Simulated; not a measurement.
# BeInH3 (model cell, started as cubic perovskite with Be in the octahedra): phonon inputs changed

Wanted: the effect of changed and faulty phonon settings on BeInH3 (model cell, started as cubic perovskite with Be in the octahedra).

Main program and level: unnamed code; DFT LDA, scalar-relativistic, plane waves, PAW; PAW set soft_1.

The structure was built from a prototype and need not be the compound's stable phase.

### 1. Starting point

It takes space group Pm-3m (No. 221, cubic). Conventional cell: a = 3.530 Å, b = 3.530 Å, c = 3.530 Å, α = 90.00°, β = 90.00°, γ = 90.00°. In has 12 H at 2.50 Å nearest. Nearest to Be lie 6 H at 1.77 Å. Nearest to H lie 2 Be at 1.77 Å. Farther neighbours are not listed.

### 2. Zone-centre response

The cell comes from relaxations at this level that are not shown. The zone centre comes first: it holds the modes that light can see, as far as symmetry allows. No field response is asked, since the mesh shows no gap.

input.yaml

```yaml
crystal:
  lattice:
    - [3.5304351694, 0.0, 0.0]
    - [0.0, 3.5304351694, 0.0]
    - [0.0, 0.0, 3.5304351694]
  atoms:
    - { symbol: In, position: [0.0, 0.0, 0.0] }
    - { symbol: Be, position: [0.5, 0.5, 0.5] }
    - { symbol: H, position: [0.5, 0.5, 0.0] }
    - { symbol: H, position: [0.5, 0.0, 0.5] }
    - { symbol: H, position: [0.0, 0.5, 0.5] }
kpoints:
  mp_grid: { grid: [12, 12, 12] }
hamiltonian:
  xc: lda
  pseudopotentials: { kind: paw, paw: { folder: soft_1 }, xc_functional: pbe }
scf:
  occupations: { method: methfessel_paxton, width: 0.2 }
output:
  eigenvalues: true
phonons:
  method: dfpt
```

Command:

```console
$ dft run input.yaml --threads 4 --pin off --max-ram 16384MiB --backend cpu --events-out ev --progress --plain --runs-dir out
```

Numbers of over 12 decimals in the logs are rounded to 6 here.

Log:

```text
zone centre: on kpoints.mp_grid the ground state, and the responses unless they are solved on pairs of k-points, stand on 343 of the mesh's 1728 k-points, reduced under 8 symmetry operations, with k and −k counted as one. Each operation leaves every solved displacement unchanged or reverses it
Engine: dft, aarch64-unknown-linux-gnu
Pseudopotentials: kind: paw
Pseudopotential: In, paw, valence charge 13, recommended cutoff 420 eV (normal), soft_1/In.paw
Pseudopotential: Be, paw, valence charge 2, recommended cutoff 420 eV (normal), soft_1/Be.paw
Pseudopotential: H, paw, valence charge 1, recommended cutoff 420 eV (normal), soft_1/H.paw
Functional definition: SPW92
  exchange = slater_x
  correlation = pw_c
Crystal: 5 atoms, lattice volume = 44.003 Å³
Basis set: ecut = 420 eV, 847 PW (Γ), exchange–correlation on 48×48×48 points (8 copies of the dense FFT grid, shifted against one another)
Bands: 14, of which v1, the nominal top of the filled ones, is band 9 counted from 1 (8 counted from 0)
Symmetry: 48 space group operations
k-points: 343 of 1728 (irreducible under 8 space group operations)
Non-local potential: In, projectors of the file, l = 0: 2, l = 1: 2, l = 2: 2, l = 3: 1
Non-local potential: Be, projectors of the file, l = 0: 2, l = 1: 2, l = 2: 1
Non-local potential: H, projectors of the file, l = 0: 2, l = 1: 1
PAW form: soft (Blöchl's): semilocal exchange-correlation on the pseudo side does not see the compensation charge
PAW frozen core: In, regenerated for the run's functional, and the local potential with it (the file was generated under x = pbe(κ = 0.804, μ = 0.219515), c = pbe(β = 0.066725))
PAW frozen core: Be, regenerated for the run's functional, and the local potential with it (the file was generated under x = pbe(κ = 0.804, μ = 0.219515), c = pbe(β = 0.066725))
PAW one-centre angular grid: In, 590 points (default); XC on 64 Gauss nodes
PAW one-centre angular grid: Be, 110 points (default); XC on 64 Gauss nodes
PAW one-centre angular grid: H, 110 points (default); XC on 64 Gauss nodes
Initial density: superposition of atomic densities (chi_scale 0.1, normalization cell, long waves kept (reshape's long-wave potential 0.00 eV rms))
Initial wavefunctions: pseudopotential atomic-orbital guess
Functional: x = slater, c = lda
SCF iter   1: F=—  HF=-5590.870507 eV  |F-HF|=—  |Δ(HF+E_count)|=         —  Δρ=4.95e-2  dr2=1.29e0  ethr=3.10e-3  ⟨swp⟩=5.2  Hψ=27734  notcnv=0
preconditioner: auto → none  [metal: Δε(μ)=0.082 eV  Ē_g=13.835 eV  σ=0.200 eV  W_gap=0.33  n_scr=6 (ndim 8)  ℏωp=23.7 eV  f_vac=0.000  D(μ)=0.63/eV (n_scr^D=0)  sad-step TF]
SCF iter   2: F=—  HF=-5590.524388 eV  |F-HF|=—  |Δ(HF+E_count)|=   3.46e-1  S|Δr|=    0.00e0  Δρ=2.66e-2  dr2=4.32e-1  ethr=3.10e-3  ⟨swp⟩=2.0  Hψ=8786  notcnv=0  defer=232
SCF iter   3: F=—  HF=-5590.350486 eV  |F-HF|=—  |Δ(HF+E_count)|=   1.74e-1  S|Δr|=    0.00e0  Δρ=3.82e-3  dr2=4.48e-3  ethr=2.40e-3  ⟨swp⟩=2.0  Hψ=7278  notcnv=0  defer=232
SCF iter   4: F=—  HF=-5590.348991 eV  |F-HF|=—  |Δ(HF+E_count)|=   1.50e-3  S|Δr|=    0.00e0  Δρ=1.09e-3  dr2=1.91e-4  ethr=2.49e-5  ⟨swp⟩=2.1  Hψ=9536  notcnv=0  defer=233
SCF iter   5: F=—  HF=-5590.348997 eV  |F-HF|=—  |Δ(HF+E_count)|=   6.02e-6  S|Δr|=    0.00e0  Δρ=1.68e-4  dr2=1.24e-5  ethr=1.06e-6  ⟨swp⟩=2.0  Hψ=7516  notcnv=0  defer=233
SCF iter   6: F=—  HF=-5590.348995 eV  |F-HF|=—  |Δ(HF+E_count)|=   2.01e-6  S|Δr|=    0.00e0  Δρ=2.86e-5  dr2=1.50e-7  ethr=6.87e-8  ⟨swp⟩=2.5  Hψ=7510  notcnv=0  defer=233
SCF iter   7: F=—  HF=-5590.348995 eV  |F-HF|=—  |Δ(HF+E_count)|=   2.76e-7  S|Δr|=    0.00e0  Δρ=4.04e-6  dr2=4.02e-9  ethr=8.35e-10  ⟨swp⟩=2.1  Hψ=7616  notcnv=0  defer=233
SCF iter   8: F=—  HF=-5590.348995 eV  |F-HF|=—  |Δ(HF+E_count)|=  8.70e-10  S|Δr|=    0.00e0  Δρ=2.22e-7  dr2=1.47e-11  ethr=2.24e-11  ⟨swp⟩=2.7  Hψ=6110  notcnv=0  defer=233
SCF iter   9: F=-5590.348995 eV  HF=-5590.348995 eV  |F-HF|=3.64e-12  |Δ(HF+E_count)|=  1.64e-11  S|Δr|=    0.00e0  Δρ=5.27e-9  dr2=4.23e-15  ethr=1.00e-12  ⟨swp⟩=8.6  Hψ=22178  notcnv=0
SCF 1 converged in 9 iterations: F = -5590.348995 eV  dr2 = 4.23e-15
  greatest PAW one-centre occupation: 0.984 electrons in one spin orbital (limit 2), on the In atom at site 0 (counted from 0), in its partial waves of l = 2
DFPT response loops at Γ: preconditioner auto → Kerker (q_TF=auto, 2.351 Å⁻¹) (partly filled bands, converged f_vac=0.000); β = 1.00, the filter's whole step (`scf.mixing.beta` (0.50) is not read by the response loops under this deck's `scf.mixing.preconditioner`; to damp them name `kerker` or `kerker_dos`, under which they read `scf.mixing.beta`, and type it under 1.00, their step now; both keys bind the ground state too); Broyden in place of MSR1
SCF converged after 9 iterations
Stability not checked: this state was not tested for a lower state beside it, because cold or Methfessel-Paxton smearing, or corrected tetrahedra, fill the levels in a way that the test cannot read (fill_not_monotonic; see scf.lower_state_search)
Free energy (F): -5590.348995 eV
Harris-Foulkes:  -5590.348995 eV  (|F-HF|=3.64e-12)
Internal energy: -5590.350273 eV  (E = F + TS)
E sigma→0 (E₀):  -5590.349315 eV
Entropy (-TS):   0.001279 eV (0.256 meV/atom)
Fermi energy:    8.216798 eV
--- Per-component energies (eV) ---
  E_band       = -36.824381
  E_kinetic    = 274.766111
  E_local      = -1144.873528  (includes V_loc(G=0)·N_el)
  E_nonlocal   = 335.666084
  E_hartree    = 459.238302
  E_xc         = -189.754201
  E_vxc        = -146.919895  (∫ρ·V_xc dr)
  E_paw        = -4120.142727  (= ΣΔE_a)
  E_vpaw       = -273.937327  (= ΣTr[D̂ρ^β])
  E_aug_tail   = -0.002430  (compensation charges beyond the density's cutoff)
  E_ewald      = -1205.562707
  E_core_change = 0.314822  (= ΣΔE_core)
  E_smearing   = 0.001279  (= −TS)
  E_closure    = 0.000000  (closes the sum)
  Σ components = -5590.348995   (vs F -5590.348995, Δ=0.00e0)
--- Band table (eV; the first three rows and the last of 343) ---
  k-point 0: bands = [... 5 lower, -3.3772, 6.6911, 6.6911, 8.6743, 8.6743, 8.6743, 9.2960, 17.7297, ... 1 higher]
  k-point 1: bands = [... 5 lower, -3.2970, 5.8752, 6.7033, 8.6243, 8.7653, 8.7653, 10.2880, 17.2408, ... 1 higher]
  k-point 2: bands = [... 5 lower, -3.0553, 4.4816, 6.7372, 8.6727, 9.0346, 9.0346, 12.0029, 16.2862, ... 1 higher]
  k-point 342: bands = [... 5 lower, 3.4509, 3.4509, 3.4509, 6.5500, 7.4334, 7.5412, 7.5412, 7.5412, ... 1 higher]
--- Phonons (Γ-DFPT): 4 representative perturbations + reference, on 343 of 1728 k-points (Σ response iterations 12) ---
  k mesh reduced under 8 symmetry operations, with k and −k counted as one. Each operation leaves every solved displacement unchanged or reverses it
  ASR residual: 1.014e-5 → 0.000e0 eV/Å²; symmetrization residual: 1.548e-6 eV/Å²
  ASR residual per site (eV/Å²): 1.01e-5 1.01e-6 4.06e-6 4.06e-6 4.06e-6
  Γ frequencies (cm⁻¹): -598.77 -598.77 -598.77 0.00 0.00 0.00 184.23 184.23 184.23 745.73 745.73 745.73 860.49 860.49 860.49
  non-analytic LO–TO correction: not included (Born effective charges unavailable; polar crystals: no LO–TO splitting at Γ)
```

It took 18 s on 4 threads of Arm Neoverse V1, shared host; peak memory 0.9 GiB.

Reading the cycles: dr2 is the Hartree energy of the density residual (eV), the measure of convergence; HF is the Harris–Foulkes estimate of the energy, which meets the free energy F at convergence.

This step gave:

```
volume per atom                                         : 8.801 Å³
gap on the k-mesh                                       : 0 eV
sum-rule residual before enforcement                    : 1.01e-5 eV/Å²
point group                                             : m-3m
highest optical mode at the zone centre (no LO-TO term) : 860.5 cm⁻¹
lowest optical zone-centre mode                         : -598.8 cm⁻¹
```

Patterns of degenerate modes are one choice out of their space. Modes at Γ, with each element's share of the kinetic energy (negative means imaginary):

```csv
mode,frequency (cm⁻¹),symmetry,In %,Be %,H %
1,-598.8,T1u,0,23,77
2,-598.8,T1u,0,23,77
3,-598.8,T1u,0,23,77
4,0.0,acoustic,91,7,2
5,0.0,acoustic,91,7,2
6,0.0,acoustic,91,7,2
7,184.2,T1u,9,68,23
8,184.2,T1u,9,68,23
9,184.2,T1u,9,68,23
10,745.7,T2u,0,0,100
11,745.7,T2u,0,0,100
12,745.7,T2u,0,0,100
13,860.5,T1u,0,2,98
14,860.5,T1u,0,2,98
15,860.5,T1u,0,2,98
```

Displacements in mode 2 (-598.8 cm⁻¹), the largest set to 1:
```
In1  0.00  0.00  0.00
Be2 -0.23  0.00  0.00
H3   0.52  0.00  0.00
H4   0.52  0.00  0.00
H5   1.00  0.00  0.00
```

Displacements in mode 9 (184.2 cm⁻¹), the largest set to 1:
```
In1  0.00 -0.03 -0.10
Be2  0.00  0.32  0.97
H3   0.00  0.32  1.00
H4   0.00  0.33  0.96
H5   0.00  0.32  0.96
```

Before it was imposed, the acoustic sum rule was missed by 1.0e-5 eV/Å². Small misses are needed for a sound result but don't prove that mesh and cutoff are converged. The lowest optical mode is imaginary, 598.8i cm⁻¹, so the energy falls along it.

### 3. Phonons on a q mesh

Stability and thermal properties need the whole zone. Linear response on a 4×4×4 q mesh gives force constants as far as a supercell of that size would.

input.yaml, as its differences from that of step 2:

```diff
@@ -22 +22,8 @@
   method: dfpt
+  qmesh: [4, 4, 4]
+  temperatures: { t_max: 1000, t_step: 50 }
+  qpath:
+    path:
+      - [[0.0, 0.0, 0.0], [0.0, 0.5, 0.0], [0.5, 0.5, 0.0], [0.0, 0.0, 0.0], [0.5, 0.5, 0.5], [0.0, 0.5, 0.0]]
+      - [[0.5, 0.5, 0.5], [0.5, 0.5, 0.0]]
+    npoints: 10
```

Log:

```text
[...]
Crystal: 5 atoms, lattice volume = 44.003 Å³
Basis set: ecut = 420 eV, 847 PW (Γ), exchange–correlation on 48×48×48 points (8 copies of the dense FFT grid, shifted against one another)
Bands: 14, of which v1, the nominal top of the filled ones, is band 9 counted from 1 (8 counted from 0)
Symmetry: 48 space group operations
k-points: 84 of 1728
[...]
SCF iter   1: F=—  HF=-5590.870554 eV  |F-HF|=—  |Δ(HF+E_count)|=         —  Δρ=4.95e-2  dr2=1.29e0  ethr=3.10e-3  ⟨swp⟩=5.3  Hψ=6779  notcnv=0
[...]
SCF iter   9: F=-5590.348995 eV  HF=-5590.348995 eV  |F-HF|=9.09e-13  |Δ(HF+E_count)|=  1.46e-11  S|Δr|=    0.00e0  Δρ=5.59e-9  dr2=5.66e-15  ethr=1.00e-12  ⟨swp⟩=8.4  Hψ=5299  notcnv=0
SCF 1 converged in 9 iterations: F = -5590.348995 eV  dr2 = 5.66e-15
[...]
iter 1 solved again at ethr=3.08e-7 eV; its pass at ethr=3.10e-3 eV (dr2=5.55e-5 eV) is discarded
SCF iter   1: F=—  HF=-5590.348995 eV  |F-HF|=—  |Δ(HF+E_count)|=         —  Δρ=1.37e-6  dr2=4.48e-10  ethr=3.08e-7  ⟨swp⟩=2.2  Hψ=9491  notcnv=0
eigensolver tolerance schedule: the retry pair's looser diagonalisation over-reported the residual by 123707.10 of it (diagonalisation noise at an unbounded share of the residual, at the tolerance the schedule requests for it); recorded, not acted on — ethr = c·dr2/N_el stays at c = 1.0e-1
[...]
SCF iter   2: F=—  HF=-5590.348995 eV  |F-HF|=—  |Δ(HF+E_count)|=   1.09e-7  S|Δr|=    0.00e0  Δρ=1.12e-6  dr2=3.79e-10  ethr=2.49e-12  ⟨swp⟩=3.2  Hψ=2746  notcnv=0
[...]
SCF iter   6: F=-5590.348995 eV  HF=-5590.348995 eV  |F-HF|=5.46e-12  |Δ(HF+E_count)|=  4.55e-12  S|Δr|=    0.00e0  Δρ=1.83e-7  dr2=8.02e-12  ethr=1.00e-12  ⟨swp⟩=2.0  Hψ=2104  notcnv=0
SCF 2 converged in 6 iterations: F = -5590.348995 eV  dr2 = 8.02e-12
phonons: the bands overlap, so this run is a metal and interpolates without the dipole-dipole term. If the crystal is really an insulator or semiconductor, its LO-TO splitting is missing
NSCF: frozen V_eff on 84 k-points
[...]
DFPT response loops at q = (0, 0, 0) (fractional): preconditioner auto → Kerker (q_TF=auto, 2.351 Å⁻¹) (partly filled bands, converged f_vac=0.000); β = 1.00, the filter's whole step (`scf.mixing.beta` (0.50) is not read by the response loops under this deck's `scf.mixing.preconditioner`; to damp them name `kerker` or `kerker_dos`, under which they read `scf.mixing.beta`, and type it under 1.00, their step now; both keys bind the ground state too); Broyden in place of MSR1
[...]
SCF converged after 9 iterations
[...]
Free energy (F): -5590.348995 eV
[...]
Internal energy: -5590.350273 eV  (E = F + TS)
E sigma→0 (E₀):  -5590.349315 eV
Entropy (-TS):   0.001279 eV (0.256 meV/atom)
Fermi energy:    8.216798 eV
[...]
--- Band table (eV; the first three rows and the last of 84) ---
  k-point 0: bands = [... 5 lower, -3.3772, 6.6911, 6.6911, 8.6743, 8.6743, 8.6743, 9.2960, 17.7297, ... 1 higher]
  k-point 1: bands = [... 5 lower, -3.2970, 5.8752, 6.7033, 8.6243, 8.7653, 8.7653, 10.2880, 17.2408, ... 1 higher]
  k-point 2: bands = [... 5 lower, -3.0553, 4.4816, 6.7372, 8.6727, 9.0346, 9.0346, 12.0029, 16.2862, ... 1 higher]
  k-point 83: bands = [... 5 lower, 3.4509, 3.4509, 3.4509, 6.5500, 7.4334, 7.5412, 7.5412, 7.5412, ... 1 higher]
--- Phonons (Γ-DFPT): 4 representative perturbations + reference (Σ response iterations 13) ---
  ASR residual: 8.759e-6 → 0.000e0 eV/Å²; symmetrization residual: 1.568e-6 eV/Å²
  ASR residual per site (eV/Å²): 8.76e-6 1.31e-6 4.64e-6 4.64e-6 4.64e-6
[...]
--- Phonons (arbitrary-q DFPT): 10 irreducible q on the 4×4×4 mesh ---
  q = [0.0000, 0.0000, 0.0000] (star 1, of the zone-centre solve; hermiticity 1.47e-6, symmetrization 1.23e-11): -598.77 -598.77 -598.77 -0.00 -0.00 0.00 184.23 184.23 184.23 745.73 745.73 745.73 860.49 860.49 860.49
  q = [0.0000, 0.0000, 0.2500] (star 6, 9 solved perturbations in 4536 linear systems a pass and spin channel, the states on 588 of 1728 k-point pairs; hermiticity 1.15e-6, symmetrization 4.05e-12): -520.27 -520.27 43.47 43.47 74.92 143.77 252.24 252.24 477.75 626.20 737.05 737.05 811.86 817.31 817.31
[...]
q = [0.0000, 0.2500, -0.5000] (star 12, 15 solved perturbations on 588 of 1728 k-point pairs; hermiticity 8.76e-7, symmetrization 6.11e-9): -493.39 -438.19 -23.81 40.24 72.39 249.80 261.69 338.04 604.17 669.68 682.78 690.36 702.27 825.86 888.36
[...]
sum rule: each row above includes the acoustic sum rule's correction from the zone centre's row sums; it moved no ω² by more than (1.12 cm⁻¹)²
  mesh force constants: q→R imaginary residual 4.54e-18; ASR residual 8.759e-6 → 0.000e0 eV/Å²; symmetrization residual 2.665e-15 eV/Å²
  interpolated dispersion: 62 rows × 15 modes
  density of states and harmonic sums: on the 20×20×20 q-mesh, interpolated from the force constants of a 4×4×4 supercell (no non-analytic term)
  largest difference from the sums on the solved wave vectors: F 9.16e-2 eV, S 1.07e-4 and C_V 2.28e-5 eV/K
  zero-point energy: 0.368202 eV/cell   skipped modes (ω ≤ 0): 743, of them read as no rigid motion or as one in doubt: 740 (2.521e0 modes/cell left out, lowest -696.73 cm⁻¹)   left out of the sums: 1.68e-1 of the cell's modes: C_V's classical limit lies that fraction below 3 k_B per atom; for a crystal, a wire or a layer, F and S can be off by more, and a phonons.interpolated_qmesh denser along its periods is the remedy for the sampling
```

Elapsed: 7.5 min, on 4 threads; peak memory 2.6 GiB; 29 min of CPU time.

This step gave:

| Item | Value |
| --- | --- |
| sum-rule residual before enforcement | 8.76e-6 eV/Å² |
| lowest frequency on the path | -696.7 cm⁻¹ |
| highest frequency on the path or at a solved wavevector | 994 cm⁻¹ |
| lowest mode on the q mesh (acoustic modes at Γ apart) | -696.7 cm⁻¹ |

Frequencies (cm⁻¹) solved at each irreducible wavevector; negative means imaginary. Frequencies by wavevector, by row:

```csv
q in reciprocal lattice units,star,mode 1,mode 2,mode 3,mode 4,mode 13,mode 14,mode 15
0 0 0,1,-598.8,-598.8,-598.8,0,860.5,860.5,860.5
0 0 0.25,6,-520.3,-520.3,43.5,43.5,811.9,817.3,817.3
0 0 -0.5,3,-453.9,-453.9,45.8,45.8,751.5,751.5,831.3
0 0.25 0.25,12,-504.3,-485.4,-13.7,39.9,738.5,755.8,847.3
0 0.25 -0.5,12,-493.4,-438.2,-23.8,40.2,702.3,825.9,888.4
0 -0.5 -0.5,3,-696.7,-524.2,-180.6,-78.8,653.2,846.7,985
0.25 0.25 0.25,8,-471.5,-471.5,-36.3,61.3,764.4,779.2,912
0.25 0.25 -0.5,12,-501.5,-492.1,39.8,45.9,760.5,802.1,947.8
0.25 -0.5 -0.5,6,-565.8,-453.6,67.5,68.9,690.4,810.9,993
-0.5 -0.5 -0.5,1,-528.6,-528.6,93.1,93.1,700.9,700.9,982.8
```

Symmetry leaves 10 wavevectors to solve. The lowest mode among them, the acoustic zeros apart, lies at q = (0, -0.5, -0.5) and is imaginary, 696.7i cm⁻¹, so the energy falls along it.

(Part 1 of 2 ends here.)

[Logs are printed without paths, hosts, clocks, repeated set-up lines and the standing remarks that a program may print on its own settings, such as how far it seeks lower states.]

[Hosts, paths, dates, database ids (printed as entryN), source tags and the programs' standing remarks are cut or masked in the printed files.]
